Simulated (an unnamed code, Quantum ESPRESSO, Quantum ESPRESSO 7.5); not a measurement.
## Na(110), 4 layers, one monolayer of Li on longbridge sites: capacitance across a vacuum gap

Wanted: the capacitance of Na(110), 4 layers, one monolayer of Li on longbridge sites by the effective screening medium.

Main program and level: Quantum ESPRESSO 7.5; plane-wave DFT, PBE, GBRV ultrasoft pseudopotentials (geometry by the unnamed code with PAW datasets; geometry under PBE).

### Step 1. The starting structure

The cell holds 5 atoms: 4 Na and 1 Li. Cell: a = 3.663 Å, b = 3.663 Å, c = 26.973 Å, α = 90.0°, β = 90.0°, γ = 70.5°. It derives from Na. Vacuum lies along c.

### Step 2. Relaxation with the unnamed code

The geometry comes first, from a plane-wave PAW code, so that the later runs on this slab share one structure.

Contents of input.yaml:

```yaml
crystal:
  lattice:
    - [2.9910616844, -2.115, 0.0]
    - [2.9910616844, 2.115, 0.0]
    - [0.0, 0.0, 26.9731850533]
  atoms:
    - { symbol: Na, position: [0.0, 0.0, 0.289176083] }
    - { symbol: Na, position: [0.5, 0.5, 0.4000662756] }
    - { symbol: Na, position: [0.0, 0.0, 0.5109564681] }
    - { symbol: Na, position: [0.5, 0.5, 0.6218466607] }
    - { symbol: Li, position: [0.0, 0.0, 0.6975570226] }
kpoints:
  mp_grid: { grid: [8, 8, 1] }
hamiltonian:
  xc: pbe
scf:
  occupations: { method: fermi_dirac, width: 0.1 }
  convergence: { dr2_threshold: 1.0e-08 }
efield:
  axis: 3
  dipole_correction: true
  ramp_position: 0.97
  ramp_width: 0.04
relax:
  f_tol: 0.01
  constraints: [{ sites: [0, 1] }]
output:
  write_potential: true
  write_density: true
  volumetric_format: npy
```

Launch:

```
$ dft run input.yaml --threads 4 --pin off --max-ram 8192MiB --backend cpu --events-out ev --progress --plain --runs-dir out
```

Numbers of over 12 decimals in the logs are rounded to 6 here.

What it wrote:

```text
Engine: dft, aarch64-unknown-linux-gnu
Pseudopotentials: kind: paw
Pseudopotential: Na, paw, valence charge 9, recommended cutoff 420 eV (normal), Na.paw
Pseudopotential: Li, paw, valence charge 3, recommended cutoff 420 eV (normal), Li.paw
Functional definition: PBE
  parameter kappa = 0.804
  parameter beta = 0.066725
  exchange = pbe_x(kappa = kappa, mu = beta*pi^2/3)
  correlation = pbe_c(beta = beta)
Crystal: 5 atoms, lattice volume = 341.270 Å³
Basis set: ecut = 420 eV, 6633 PW (Γ), exchange–correlation on 50×50×384 points (8 copies of the dense FFT grid, shifted against one another)
Bands: 25, of which v1, the nominal top of the filled ones, is band 20 counted from 1 (19 counted from 0)
Symmetry: 4 space group operations
Space group: Cmm2 (ITA 35), of the structure as read, at distance tolerance 7.0e-5 Å
k-points: 21 of 64
Non-local potential: Na, projectors of the file, l = 0: 3, l = 1: 2, l = 2: 1
Non-local potential: Li, projectors of the file, l = 0: 3, l = 1: 2, l = 2: 1
PAW form: soft (Blöchl's): semilocal exchange-correlation on the pseudo side does not see the compensation charge
PAW one-centre angular grid: Na, 110 points (default); XC on 64 Gauss nodes
PAW one-centre angular grid: Li, 110 points (default); XC on 64 Gauss nodes
Initial density: superposition of atomic densities (neutral atoms: chi_scale 0, normalization atom), corrected by the library's trained network
Initial wavefunctions: pseudopotential atomic-orbital guess
Functional: x = pbe(κ = 0.804, μ = 0.219515), c = pbe(β = 0.066725)
SCF iter   1: F=—  HF=-6149.779072 eV  |F-HF|=—  |Δ(HF+E_count)|=         —  Δρ=2.11e-3  dr2=1.46e0  ethr=1.77e-3  p=0.032 e·Å  D=1.68e-2 V/Å  ΔV_dip=-0.45 eV  dr2_dipole=1.23e0  V_vac-E_F(+/−)=2.73/3.18 eV  ⟨swp⟩=8.1  Hψ=2553  notcnv=0
efield: sawtooth ramp at fractional position 0.9700 (set: `efield.ramp_position`, or a place that a band, a saddle search or an elastic batch's reference lends), width 0.0400; the density the first Hamiltonian is built on has a dipole p = 0.032 e·Å; the dipole correction subtracts the counter field D = 1.68e-2 V/Å, which shifts the + side's vacuum level by -0.45 eV against the − side's; the planar-averaged density in the ramp window peaks in size at 4.1e-5 e/Å³
preconditioner: auto → LDOS  [metal: Δε(μ)=0.052 eV  Ē_g=3.066 eV  σ=0.100 eV  W_gap=0.13  n_scr=36 (ndim 8)  ℏωp=4.5 eV  f_vac=0.444  D(μ)=2.51/eV (n_scr^D=8)  β→1.0]
SCF iter   2: F=—  HF=-6149.725688 eV  |F-HF|=—  |Δ(HF+E_count)|=   5.34e-2  Δρ=6.61e-4  dr2=3.88e-2  ethr=1.77e-3  p=-0.020 e·Å  D=-1.08e-2 V/Å  ΔV_dip=0.29 eV  dr2_dipole=3.42e-2  V_vac-E_F(+/−)=3.02/2.73 eV  ⟨swp⟩=1.4  Hψ=709  notcnv=0
SCF iter   3: F=—  HF=-6149.724129 eV  |F-HF|=—  |Δ(HF+E_count)|=   1.56e-3  Δρ=2.32e-4  dr2=8.29e-4  ethr=9.95e-5  p=-0.010 e·Å  D=-5.45e-3 V/Å  ΔV_dip=0.15 eV  dr2_dipole=3.18e-4  V_vac-E_F(+/−)=2.99/2.84 eV  ⟨swp⟩=1.6  Hψ=544  notcnv=0
SCF iter   4: F=—  HF=-6149.724122 eV  |F-HF|=—  |Δ(HF+E_count)|=   7.32e-6  Δρ=1.26e-4  dr2=5.00e-5  ethr=2.13e-6  p=-0.010 e·Å  D=-5.44e-3 V/Å  ΔV_dip=0.15 eV  dr2_dipole=6.90e-6  V_vac-E_F(+/−)=2.98/2.83 eV  ⟨swp⟩=2.9  Hψ=981  notcnv=0
SCF iter   5: F=—  HF=-6149.724125 eV  |F-HF|=—  |Δ(HF+E_count)|=   3.33e-6  Δρ=2.43e-5  dr2=1.55e-5  ethr=1.28e-7  p=-0.010 e·Å  D=-5.23e-3 V/Å  ΔV_dip=0.14 eV  dr2_dipole=1.28e-5  V_vac-E_F(+/−)=2.97/2.83 eV  ⟨swp⟩=2.0  Hψ=941  notcnv=0
SCF iter   6: F=—  HF=-6149.724119 eV  |F-HF|=—  |Δ(HF+E_count)|=   6.03e-6  Δρ=4.86e-6  dr2=2.87e-7  ethr=3.99e-8  p=-0.010 e·Å  D=-5.06e-3 V/Å  ΔV_dip=0.14 eV  dr2_dipole=2.86e-9  V_vac-E_F(+/−)=2.97/2.83 eV  ⟨swp⟩=1.1  Hψ=529  notcnv=0
SCF iter   7: F=—  HF=-6149.724169 eV  |F-HF|=—  |Δ(HF+E_count)|=   4.93e-5  Δρ=1.15e-6  dr2=6.19e-8  ethr=7.36e-10  p=-0.009 e·Å  D=-5.03e-3 V/Å  ΔV_dip=0.14 eV  dr2_dipole=3.06e-8  V_vac-E_F(+/−)=2.97/2.83 eV  ⟨swp⟩=2.0  Hψ=603  notcnv=0
SCF iter   8: F=-6149.724169 eV  HF=-6149.724169 eV  |F-HF|=9.55e-11  |Δ(HF+E_count)|=   2.07e-9  Δρ=3.02e-7  dr2=8.53e-10  ethr=2.56e-11  p=-0.009 e·Å  D=-5.02e-3 V/Å  ΔV_dip=0.14 eV  dr2_dipole=1.47e-10  V_vac-E_F(+/−)=2.97/2.83 eV  ⟨swp⟩=5.8  Hψ=2798  notcnv=0
SCF 1 converged in 8 iterations: F = -6149.724169 eV  dr2 = 8.53e-10
  greatest PAW one-centre occupation: 1.000 electrons in one spin orbital (limit 2), on the Li atom at site 4 (counted from 0), in its partial waves of l = 0
relax step   1: F+E_penalty+E_count = -6149.72416861 eV  Δ(F+E_penalty+E_count) = +0.000e0 eV  max|allowed force component| = 3.096e-1 eV/Å  Δτ_max = 0.0000 Å  (8 SCF iters, accepted)
Initial density: handed on by an earlier stage of this run
Initial wavefunctions: those handed on with the density
iter 1 solved again at ethr=2.51e-4 eV; its pass at ethr=3.10e-3 eV (dr2=9.80e-2 eV) is discarded
SCF iter   1: F=—  HF=-6149.778755 eV  |F-HF|=—  |Δ(HF+E_count)|=         —  Δρ=1.04e-3  dr2=6.38e-2  ethr=2.51e-4  p=-0.009 e·Å  D=-5.02e-3 V/Å  ΔV_dip=0.14 eV  dr2_dipole=1.44e-2  V_vac-E_F(+/−)=2.94/2.80 eV  ⟨swp⟩=1.0  Hψ=2066  notcnv=0
efield: sawtooth ramp at fractional position 0.9700 (set: `efield.ramp_position`, or a place that a band, a saddle search or an elastic batch's reference lends), width 0.0400; the density the first Hamiltonian is built on has a dipole p = -0.009 e·Å; the dipole correction subtracts the counter field D = -5.02e-3 V/Å, which shifts the + side's vacuum level by +0.14 eV against the − side's; the planar-averaged density in the ramp window peaks in size at 1.3e-5 e/Å³
preconditioner: auto → LDOS  [metal: Δε(μ)=0.034 eV  Ē_g=3.005 eV  σ=0.100 eV  W_gap=0.08  n_scr=36 (ndim 8)  ℏωp=4.5 eV  f_vac=0.439  D(μ)=2.78/eV (n_scr^D=10)  β→1.0]
SCF iter   2: F=—  HF=-6149.773045 eV  |F-HF|=—  |Δ(HF+E_count)|=   5.71e-3  Δρ=2.99e-4  dr2=7.44e-4  ethr=1.64e-4  p=-0.011 e·Å  D=-5.79e-3 V/Å  ΔV_dip=0.16 eV  dr2_dipole=7.16e-5  V_vac-E_F(+/−)=2.98/2.83 eV  ⟨swp⟩=1.7  Hψ=566  notcnv=0
SCF iter   3: F=—  HF=-6149.773461 eV  |F-HF|=—  |Δ(HF+E_count)|=   4.17e-4  Δρ=1.02e-4  dr2=8.80e-5  ethr=1.91e-6  p=-0.010 e·Å  D=-5.12e-3 V/Å  ΔV_dip=0.14 eV  dr2_dipole=2.51e-5  V_vac-E_F(+/−)=2.97/2.83 eV  ⟨swp⟩=2.0  Hψ=882  notcnv=0
SCF iter   4: F=—  HF=-6149.773463 eV  |F-HF|=—  |Δ(HF+E_count)|=   1.98e-6  Δρ=6.33e-5  dr2=1.17e-5  ethr=2.26e-7  p=-0.009 e·Å  D=-5.04e-3 V/Å  ΔV_dip=0.14 eV  dr2_dipole=7.32e-8  V_vac-E_F(+/−)=2.96/2.83 eV  ⟨swp⟩=2.0  Hψ=877  notcnv=0
[...]
preconditioner: auto → LDOS  [metal: Δε(μ)=0.061 eV  Ē_g=2.997 eV  σ=0.100 eV  W_gap=0.15  n_scr=36 (ndim 8)  ℏωp=4.5 eV  f_vac=0.435  D(μ)=2.81/eV (n_scr^D=10)  β→1.0]
SCF iter   2: F=—  HF=-6149.782766 eV  |F-HF|=—  |Δ(HF+E_count)|=   2.57e-3  Δρ=2.27e-4  dr2=6.10e-3  ethr=2.03e-4  p=-0.009 e·Å  D=-4.61e-3 V/Å  ΔV_dip=0.12 eV  dr2_dipole=5.09e-3  V_vac-E_F(+/−)=2.97/2.84 eV  ⟨swp⟩=1.0  Hψ=694  notcnv=0
SCF iter   3: F=—  HF=-6149.782812 eV  |F-HF|=—  |Δ(HF+E_count)|=   4.63e-5  Δρ=6.88e-5  dr2=2.08e-4  ethr=1.56e-5  p=-0.010 e·Å  D=-5.28e-3 V/Å  ΔV_dip=0.14 eV  dr2_dipole=1.60e-4  V_vac-E_F(+/−)=2.97/2.83 eV  ⟨swp⟩=1.0  Hψ=525  notcnv=0
SCF iter   4: F=—  HF=-6149.782823 eV  |F-HF|=—  |Δ(HF+E_count)|=   1.13e-5  Δρ=3.38e-5  dr2=9.24e-6  ethr=5.34e-7  p=-0.010 e·Å  D=-5.45e-3 V/Å  ΔV_dip=0.15 eV  dr2_dipole=6.20e-6  V_vac-E_F(+/−)=2.97/2.83 eV  ⟨swp⟩=1.8  Hψ=552  notcnv=0
SCF iter   5: F=—  HF=-6149.782902 eV  |F-HF|=—  |Δ(HF+E_count)|=   7.90e-5  Δρ=1.00e-5  dr2=1.20e-6  ethr=2.37e-8  p=-0.010 e·Å  D=-5.41e-3 V/Å  ΔV_dip=0.15 eV  dr2_dipole=9.73e-7  V_vac-E_F(+/−)=2.97/2.83 eV  ⟨swp⟩=2.0  Hψ=835  notcnv=0
SCF iter   6: F=—  HF=-6149.782902 eV  |F-HF|=—  |Δ(HF+E_count)|=   6.18e-8  Δρ=2.07e-6  dr2=3.55e-8  ethr=3.07e-9  p=-0.010 e·Å  D=-5.37e-3 V/Å  ΔV_dip=0.14 eV  dr2_dipole=2.56e-9  V_vac-E_F(+/−)=2.97/2.83 eV  ⟨swp⟩=2.0  Hψ=863  notcnv=0
SCF iter   7: F=-6149.782902 eV  HF=-6149.782902 eV  |F-HF|=5.98e-9  |Δ(HF+E_count)|=   5.57e-9  Δρ=4.62e-7  dr2=9.31e-9  ethr=2.56e-11  p=-0.010 e·Å  D=-5.36e-3 V/Å  ΔV_dip=0.14 eV  dr2_dipole=2.35e-9  V_vac-E_F(+/−)=2.97/2.83 eV  ⟨swp⟩=7.4  Hψ=2723  notcnv=0
SCF 3 converged in 7 iterations: F = -6149.782902 eV  dr2 = 9.31e-9
relax step   3: F+E_penalty+E_count = -6149.78290233 eV  Δ(F+E_penalty+E_count) = -9.392e-3 eV  max|allowed force component| = 7.776e-3 eV/Å  Δτ_max = 0.1113 Å  (7 SCF iters, accepted)
[...]
relax step   4: F+E_penalty+E_count = -6149.78297229 eV  Δ(F+E_penalty+E_count) = -6.996e-5 eV  max|allowed force component| = 3.126e-3 eV/Å  Δτ_max = 0.0128 Å  (5 SCF iters, accepted)
SCF iter   1: F=—  HF=-6149.783037 eV  |F-HF|=—  |Δ(HF+E_count)|=         —  Δρ=1.30e-4  dr2=1.24e-3  ethr=4.12e-5  p=-0.010 e·Å  D=-5.34e-3 V/Å  ΔV_dip=0.14 eV  dr2_dipole=1.70e-4  V_vac-E_F(+/−)=2.97/2.83 eV  ⟨swp⟩=3.0  Hψ=1083  notcnv=0
efield: sawtooth ramp at fractional position 0.9700 (set: `efield.ramp_position`, or a place that a band, a saddle search or an elastic batch's reference lends), width 0.0400; the density the first Hamiltonian is built on has a dipole p = -0.010 e·Å; the dipole correction subtracts the counter field D = -5.34e-3 V/Å, which shifts the + side's vacuum level by +0.14 eV against the − side's; the planar-averaged density in the ramp window peaks in size at 1.3e-5 e/Å³
preconditioner: auto → LDOS  [metal: Δε(μ)=0.045 eV  Ē_g=2.998 eV  σ=0.100 eV  W_gap=0.11  n_scr=36 (ndim 8)  ℏωp=4.5 eV  f_vac=0.435  D(μ)=2.80/eV (n_scr^D=10)  β→1.0]
SCF iter   2: F=—  HF=-6149.782961 eV  |F-HF|=—  |Δ(HF+E_count)|=   7.60e-5  Δρ=4.11e-5  dr2=1.01e-4  ethr=3.17e-6  p=-0.011 e·Å  D=-5.57e-3 V/Å  ΔV_dip=0.15 eV  dr2_dipole=5.63e-5  V_vac-E_F(+/−)=2.98/2.83 eV  ⟨swp⟩=1.0  Hψ=693  notcnv=0
SCF iter   3: F=—  HF=-6149.782965 eV  |F-HF|=—  |Δ(HF+E_count)|=   3.70e-6  Δρ=1.21e-5  dr2=1.55e-6  ethr=2.59e-7  p=-0.010 e·Å  D=-5.48e-3 V/Å  ΔV_dip=0.15 eV  dr2_dipole=1.11e-7  V_vac-E_F(+/−)=2.98/2.83 eV  ⟨swp⟩=1.2  Hψ=530  notcnv=0
SCF iter   4: F=—  HF=-6149.783028 eV  |F-HF|=—  |Δ(HF+E_count)|=   6.31e-5  Δρ=5.76e-6  dr2=2.25e-7  ethr=3.98e-9  p=-0.010 e·Å  D=-5.40e-3 V/Å  ΔV_dip=0.15 eV  dr2_dipole=2.51e-8  V_vac-E_F(+/−)=2.97/2.83 eV  ⟨swp⟩=2.0  Hψ=656  notcnv=0
SCF iter   5: F=—  HF=-6149.783028 eV  |F-HF|=—  |Δ(HF+E_count)|=   8.17e-8  Δρ=6.09e-6  dr2=7.03e-8  ethr=5.77e-10  p=-0.010 e·Å  D=-5.35e-3 V/Å  ΔV_dip=0.14 eV  dr2_dipole=2.34e-10  V_vac-E_F(+/−)=2.97/2.83 eV  ⟨swp⟩=2.0  Hψ=909  notcnv=0
SCF iter   6: F=-6149.783028 eV  HF=-6149.783028 eV  |F-HF|=2.43e-9  |Δ(HF+E_count)|=   3.74e-8  Δρ=5.55e-7  dr2=2.96e-9  ethr=2.56e-11  p=-0.010 e·Å  D=-5.33e-3 V/Å  ΔV_dip=0.14 eV  dr2_dipole=2.89e-11  V_vac-E_F(+/−)=2.97/2.83 eV  ⟨swp⟩=5.8  Hψ=2939  notcnv=0
SCF 5 converged in 6 iterations: F = -6149.783028 eV  dr2 = 2.96e-9
relax step   5: F+E_penalty+E_count = -6149.78302790 eV  Δ(F+E_penalty+E_count) = -5.561e-5 eV  max|allowed force component| = 1.068e-3 eV/Å  Δτ_max = 0.0236 Å  (6 SCF iters, accepted)
NSCF: frozen V_eff on 21 k-points
the band table was solved once a step of the walk had ended and its energy, with any forces and stress, was formed, with the checks that follow a solve (2739 applications of the Hamiltonian). They found nothing against the state; the energy, forces and stress were not computed again (output.eigenvalues in the input reference)
WARN: The output density's exchange-correlation potential varies sharply where the density is thin. Do not read a vacuum level from v_tot or v_xc, or from such a field of the output density. On a cell that repeats whose density bears no net charge and no dipole along the vacuum's axis use v_es (v_loc + v_h of the components); under efield.dipole_correction with no amplitude use v_es + v_field, which holds any externa [...]
SCF converged after 6 iterations
Free energy (F): -6149.783028 eV
Harris-Foulkes:  -6149.783028 eV  (|F-HF|=2.43e-9)
Internal energy: -6149.691968 eV  (E = F + TS)
E sigma→0 (E₀):  -6149.737498 eV
Entropy (-TS):   -0.091060 eV (-18.212 meV/atom)
Fermi energy:    -0.555057 eV
Dipole field:    D = -0.005338 V/Å  (p = -0.010067 e·Å, saw-weighted, corrected)
Work function:   Φ+ = 2.9728 eV   Φ− = 2.8289 eV
Levels:          The Fermi level and band energies are counted from a zero that moves with the ramp; work functions are not
--- Per-component energies (eV) ---
  E_band       = -1146.462464
  E_kinetic    = 500.388219
  E_local      = -19528.663331  (includes V_loc(G=0)·N_el)
  E_nonlocal   = 427.007764
  E_hartree    = 8917.915298
  E_xc         = -162.371650
  E_vxc        = -208.611112  (∫ρ·V_xc dr)
  E_paw        = -1073.619898  (= ΣΔE_a)
  E_vpaw       = -172.321468  (= ΣTr[D̂ρ^β])
  E_aug_tail   = -0.000074  (compensation charges beyond the density's cutoff)
  E_efield     = 0.000027  (sawtooth field / dipole correction)
  E_vefield    = -0.091141  (∫n·V_field dr)
  E_ewald      = 4769.651677
  E_smearing   = -0.091060  (= −TS)
  E_closure    = -0.000000  (closes the sum)
  Σ components = -6149.783028   (vs F -6149.783028, Δ=0.00e0)
--- Forces (eV/Å), atoms counted from 1 ---
  atom   1  Na     0.00000000     0.00000000     0.02730147
  atom   2  Na     0.00000000     0.00000000    -0.02788970
  atom   3  Na     0.00000000     0.00000000     0.00036186
  atom   4  Na     0.00000000     0.00000000    -0.00083908
  atom   5  Li     0.00000000     0.00000000     0.00106758
  max |Σ_I F_I| component: 2.12e-6 eV/Å
--- Band table (eV; the first three rows and the last of 21) ---
  k-point 0: bands = [... 16 lower, -25.3234, -3.6909, -3.2789, -2.5649, -1.6158, -0.6136, 0.2868, 1.5698, ... 1 higher]
  k-point 1: bands = [... 16 lower, -25.3252, -3.4908, -3.0848, -2.3756, -1.4299, -0.4236, 0.4723, 1.7583, ... 1 higher]
  k-point 2: bands = [... 16 lower, -25.3281, -2.8962, -2.5080, -1.8119, -0.8762, 0.1373, 1.0264, 2.2648, ... 1 higher]
  k-point 20: bands = [... 16 lower, -25.3318, 0.0292, 0.4275, 0.7222, 1.0789, 1.1235, 1.8413, 2.0349, ... 1 higher]
--- Relaxed structure (5 steps of the walk, 5 accepted, 0 SCFs on fresh bases) ---
  F+E_penalty+E_count = -6149.78302790 eV   max|allowed force component| = 1.068e-3 eV/Å
  atoms:
    - { symbol: Na, position: [0.0, 0.0, 0.289176083] }
    - { symbol: Na, position: [0.500000, 0.500000, 0.4000662756] }
    - { symbol: Na, position: [0.0, 0.0, 0.508858] }
    - { symbol: Na, position: [0.500000, 0.500000, 0.618188] }
    - { symbol: Li, position: [0.0, 0.0, 0.710005] }
```

Run time: 12 s. Hardware: 4 threads of Arm Neoverse V2, shared host; peak memory 0.6 GiB.

The steps of the relaxation:

| step | energy less that of the first step (eV) | largest force component (eV/Å) |
| --- | --- | --- |
| 1 | 0.0000 | 0.3096 |
| 2 | -0.0493 | 0.1104 |
| 3 | -0.0587 | 0.0078 |
| 4 | -0.0588 | 0.0031 |
| 5 | -0.0589 | 0.0011 |

Forces are held to the 4 operations that the run works with; a distortion that breaks them can't arise in this run.

The atoms that moved most (Å):

| atom | dx | dy | dz | length |
| --- | --- | --- | --- | --- |
| Li5 | 0.000 | 0.000 | 0.336 | 0.336 |
| Na4 | 0.000 | 0.000 | -0.099 | 0.099 |
| Na3 | 0.000 | 0.000 | -0.057 | 0.057 |

Final coordinates:

```xyz
5
Lattice="2.9911 -2.1150 0.0000 2.9911 2.1150 0.0000 0.0000 0.0000 26.9732" Properties=species:S:1:pos:R:3
Na    0.0000    0.0000    7.8000
Na    2.9911    0.0000   10.7911
Na    0.0000    0.0000   13.7255
Na    2.9911    0.0000   16.6745
Li    0.0000    0.0000   19.1511
```

The relaxation lowers the energy by 12 meV an atom. Held were the atoms numbered 1 and 2; the forces quoted are those on the free ones.

This step gave:

| Quantity | Value |
| --- | --- |
| free energy | -6149.7830 eV |
| energy at zero smearing | -6149.7375 eV |
| smearing term TS | 0.09106 eV |
| Fermi energy | -0.5551 eV |
| symmetry operations | 4 |
| work function of the upper face | 2.973 eV |
| work function of the lower face | 2.829 eV |
| dipole along the normal | -0.01007 e·Å |

[end of part 1 of 5]

[Logs are printed without paths, hosts, clocks, repeated set-up lines and the standing remarks that a program may print on its own settings, such as how far it seeks lower states.]

[Hosts, paths, dates, database ids (printed as entryN), source tags and the programs' standing remarks are cut or masked in the printed files.]

[Maps of the electrostatic potential energy from the unnamed code leave out the sawtooth potential of an applied field or a dipole correction, so their vacuum need not be flat; planar profiles and work functions include it.]
